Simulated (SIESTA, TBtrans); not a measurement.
# 13 atomic layers of GaSb(001), Sb-terminated, between Mo(100) leads (relaxed at zero bias, lead layers held): electron transport, part 2 of 2

A study of how the conductance of 13 atomic layers of GaSb(001), Sb-terminated, between Mo(100) leads (relaxed at zero bias, lead layers held) changes with the level of theory. The current runs along the third cell vector; the first and last atoms are layers of the leads.

SIESTA 5.4.2 and TBtrans 5.4.2; PBE, numerical atomic orbitals (DZP), PseudoDojo norm-conserving files converted to PSML; other levels are named step by step (the session's first sound run).

So far, transmission at the Fermi level: step 5 (transmission at zero bias, case PBE, DZP, periodic) 0.108. Also open channels of the lead: step 5 3.32.

## 6. The junction at zero bias, case basis SZP

This step: PBE, numerical atomic orbitals (SZP), PseudoDojo norm-conserving files converted to PSML; periodic run of the junction (SIESTA 5.4.2).

Changed here: basis SZP. A smaller basis is cheaper as a rule and a larger one more complete; the conductance shows what that is worth. The electrode was run again at this level first.

DEV.fdf reads:

```
SystemLabel DEV
NumberOfAtoms 39
NumberOfSpecies 3
%block ChemicalSpeciesLabel
  1 42 Mo
  2 51 Sb
  3 31 Ga
%endblock ChemicalSpeciesLabel
LatticeConstant 1.0 Ang
%block LatticeVectors
  4.468915 0.000000 0.000000
  0.000000 4.468915 0.000000
  0.000000 0.000000 41.383510
%endblock LatticeVectors
AtomicCoordinatesFormat Ang
%block AtomicCoordinatesAndAtomicSpecies
  0.000000 0.000000 0.790000 1
  2.234457 2.234457 0.790000 1
  2.234457 0.000000 2.370000 1
  0.000000 2.234457 2.370000 1
  0.000000 0.000000 3.950000 1
  2.234457 2.234457 3.950000 1
  2.234457 0.000000 5.530000 1
  0.000000 2.234457 5.530000 1
  0.000001 0.000002 7.105326 1
  2.234458 2.234458 7.146135 1
  2.234457 -0.000000 8.613351 1
  0.000005 2.234471 8.596601 1
  -0.000000 0.000002 10.374981 2
  2.234457 0.000000 12.202946 3
  2.234458 2.234457 13.748535 2
  0.000000 2.234457 15.323977 3
  -0.000000 -0.000000 16.850752 2
  2.234457 -0.000000 18.379617 3
  2.234457 2.234458 19.902026 2
  -0.000000 2.234458 21.424555 3
  -0.000000 -0.000000 22.953178 2
  2.234457 -0.000000 24.479874 3
  2.234457 2.234457 26.055356 2
  -0.000000 2.234457 27.601813 3
  -0.000000 -0.000000 29.435432 2
  2.234457 -0.000001 31.216494 1
  -0.000001 2.234457 31.201937 1
  -0.000001 -0.000001 32.704459 1
  2.234457 2.234457 32.665627 1
  2.234457 -0.000001 34.304116 1
  -0.000001 2.234457 34.310589 1
  0.000000 0.000000 35.853510 1
  2.234457 2.234457 35.853510 1
  2.234457 0.000000 37.433510 1
  0.000000 2.234457 37.433510 1
  0.000000 0.000000 39.013510 1
  2.234457 2.234457 39.013510 1
  2.234457 0.000000 40.593510 1
  0.000000 2.234457 40.593510 1
%endblock AtomicCoordinatesAndAtomicSpecies
XC.Functional GGA
XC.Authors PBE
PAO.BasisSize SZP
PAO.EnergyShift 0.01 Ry
PAO.SplitNorm 0.15
Mesh.Cutoff 300 Ry
ElectronicTemperature 300 K
Spin non-polarized
MaxSCFIterations 200
SCF.MustConverge true
SCF.DM.Tolerance 0.0001
SCF.H.Tolerance 0.001 eV
SCF.Mixer.Method Pulay
SCF.Mixer.Weight 0.05
SCF.Mixer.History 10
WriteMullikenPop 1
%block kgrid.MonkhorstPack
  6 0 0 0.0
  0 6 0 0.0
  0 0 2 0.0
%endblock kgrid.MonkhorstPack
%block TS.Elecs
  Left
  Right
%endblock TS.Elecs
%block TS.Elec.Left
  HS ELEC.TSHS
  DM-init bulk
  chemical-potential Left
  semi-inf-direction -A3
  electrode-position 1
  bulk true
  Eta 0.0001 eV
  Out-of-core true
  tbt.Out-of-core false
%endblock TS.Elec.Left
%block TS.Elec.Right
  HS ELEC.TSHS
  DM-init bulk
  chemical-potential Right
  semi-inf-direction +A3
  electrode-position end -1
  bulk true
  Eta 0.0001 eV
  Out-of-core true
  tbt.Out-of-core false
%endblock TS.Elec.Right
%block TS.ChemPots
  Left
  Right
%endblock TS.ChemPots
%block TS.ChemPot.Left
  mu V/2
  contour.eq
    begin
      C-Left
      T-Left
    end
%endblock TS.ChemPot.Left
%block TS.Contour.C-Left
  part circle
  from -80.0 eV + V/2 to -10 kT + V/2
  points 40
  method g-legendre
%endblock TS.Contour.C-Left
%block TS.Contour.T-Left
  part tail
  from prev to inf
  points 10
  method g-fermi
%endblock TS.Contour.T-Left
%block TS.ChemPot.Right
  mu -V/2
  contour.eq
    begin
      C-Right
      T-Right
    end
%endblock TS.ChemPot.Right
%block TS.Contour.C-Right
  part circle
  from -80.0 eV - V/2 to -10 kT - V/2
  points 40
  method g-legendre
%endblock TS.Contour.C-Right
%block TS.Contour.T-Right
  part tail
  from prev to inf
  points 10
  method g-fermi
%endblock TS.Contour.T-Right
TS.Elecs.Neglect.Principal true
TS.Contours.Eq.Pole 2.5 eV
%block TS.Contours.nEq
  neq
%endblock TS.Contours.nEq
%block TS.Contour.nEq.neq
  part line
  from -|V|/2 - 5 kT to |V|/2 + 5 kT
  delta 0.02 eV
  method mid-rule
%endblock TS.Contour.nEq.neq
Diag.ParallelOverK true
SaveElectrostaticPotential true
DM.UseSaveDM true
SolutionMethod diagon
TS.HS.Save true
```

Launch:

```bash
OMP_NUM_THREADS=1 mpirun -n 4 siesta DEV.fdf > szp.scf0.out
```

Wall time 7.3 min (4 MPI ranks of Intel Xeon Platinum 8259CL at 2.50GHz (Skylake/Cascade Lake), shared host); peak memory 1.6 GiB.

This step gave:

* free energy: -79488.4323 eV
* Fermi energy: -3.575 eV
* orbitals: 520
* lead step: 0.06824 eV

Counted from each run's Fermi level, the end layer's on-site energies lie 0.068 eV from those of the bulk electrode, a step that scatters a little. The largest force on an atom between the electrode layers is 0.51 eV/Å.

## 7. Transmission at zero bias, case basis SZP

This step: PBE, numerical atomic orbitals (SZP), PseudoDojo norm-conserving files converted to PSML; Hamiltonian of the periodic cell between leads' self-energies (TBtrans 5.4.2).

TBT.fdf reads:

```
TS.Voltage 0 eV
TBT.HS DEV.TSHS
%block TBT.k
  12 0 0 0.0
  0 12 0 0.0
  0 0 1 0.0
%endblock TBT.k
%block TBT.Contour.line
  from -1.02 eV to 1.02 eV
  delta 0.04 eV
  method mid-rule
%endblock TBT.Contour.line
TBT.T.Bulk true
TBT.DOS.Gf true
TBT.T.Eig 0
TBT.Elecs.Eta 0.0001 eV
%include DEV.fdf
```

Launch:

```bash
OMP_NUM_THREADS=1 mpirun -n 4 tbtrans TBT.fdf > szp.tbt0.out
```

Run time: 3.6 min. Hardware: 4 MPI ranks; peak memory 0.24 GiB.

Numbers from this step:

```
transmission at the Fermi level : 0.1104
conductance                     : 0.1005 G₀
conductance per area            : 3.90e13 S/m²
```

One spin. The transmission by energy, zero at the Fermi level:

```csv
energy (eV),transmission
-1.000,0.147
-0.920,0.0912
-0.800,0.0968
-0.720,0.0538
-0.640,0.100
-0.600,0.0807
-0.520,0.0746
-0.440,0.0755
-0.320,0.0925
-0.240,0.0965
-0.160,0.0826
-0.040,0.112
0.000,0.110
0.040,0.0879
0.160,0.0450
0.240,0.0830
0.320,0.0877
0.440,0.0949
0.520,0.101
0.600,0.109
0.720,0.147
0.800,0.165
0.920,0.258
1.000,0.233
```

The conductance is 0.101 G0, 0.79 % under that of the case PBE, DZP, periodic. Per area that is a resistance of 0.0256 Ω µm².

## 8. The ladder of levels

This step: transmission of one junction over levels of basis, functional and code, with cost (SIESTA post-processed).

The levels are set side by side. They share one geometry, unless a row names other leads, so they differ by the settings that each row names.

Times from shared hosts. Ladder, by row:

```csv
level,program,"T at E_F, sum over listed spins",conductance (G0),r.m.s. of T(E) from the first row,"core-minutes, all zero-bias steps"
"PBE, DZP, periodic",TBtrans,0.1076,0.1013,0,113
basis SZP,TBtrans,0.1104,0.1005,0.01141,46.48
```

1e-10 stands for smaller values and for energies where a level's lead has no channel. The transmission by energy, zero at the Fermi level:

```csv
energy (eV),"PBE, DZP, periodic",basis SZP
-1.000,0.154,0.147
-0.920,0.106,0.0912
-0.800,0.0848,0.0968
-0.720,0.0766,0.0538
-0.600,0.103,0.0807
-0.520,0.0681,0.0746
-0.440,0.0833,0.0755
-0.320,0.0798,0.0925
-0.240,0.0820,0.0965
-0.160,0.0907,0.0826
-0.080,0.113,0.111
-0.040,0.112,0.112
0.000,0.108,0.110
0.040,0.0918,0.0879
0.160,0.0586,0.0450
0.240,0.0856,0.0830
0.320,0.0847,0.0877
0.440,0.0974,0.0949
0.520,0.109,0.101
0.600,0.115,0.109
0.720,0.149,0.147
0.800,0.173,0.165
0.880,0.244,0.224
0.920,0.243,0.258
1.000,0.247,0.233
```

## 9. Results

- conductance, PBE, DZP, periodic: 0.101 G₀
- conductance, basis SZP: 0.101 G₀
- largest force component left on a free atom in the relaxation shown, at its settings: 0.0879 eV/Å

**Reading.** The conductance is 0.101 G0 by PBE, DZP, periodic and spans 0.101 (basis SZP) to 0.101 G0 (PBE, DZP, periodic) over the 2 levels of the ladder counted here; side tests aren't counted. So the choice hardly matters here. In the case PBE, DZP, periodic the junction passes 3.0 % of what the lead's channels allow. Among rungs that give a conductance the cost spans 46 to 113 core-minutes on shared hosts, where costs within about 30 % count as alike and the number of cycles enters too; among the ladder's rungs the cheapest within 10 % of the conductance by PBE, DZP, periodic is basis SZP, a match at the Fermi level that need not hold over the whole curve. In the case basis SZP T(E) doesn't run one way near the Fermi level; it lies from 0.065 to 0.11 within 0.08 eV. The transverse mesh and the energy step were not refined, so the conductance is not shown to be converged. The barrier is strained to the lead's lattice, with one termination and registry; semilocal functionals give it too small a gap. Of the session's 8 records, 1 is not shown: repeated electrode runs and relaxations, cycles of the same form as earlier ones, some side tests of settings, or summaries that rest on unsound runs.

[Logs are printed without paths, hosts, clocks, repeated set-up lines and the standing remarks that a program may print on its own settings, such as how far it seeks lower states.]

[Hosts, paths, dates, database ids (printed as entryN), source tags and the programs' standing remarks are cut or masked in the printed files.]
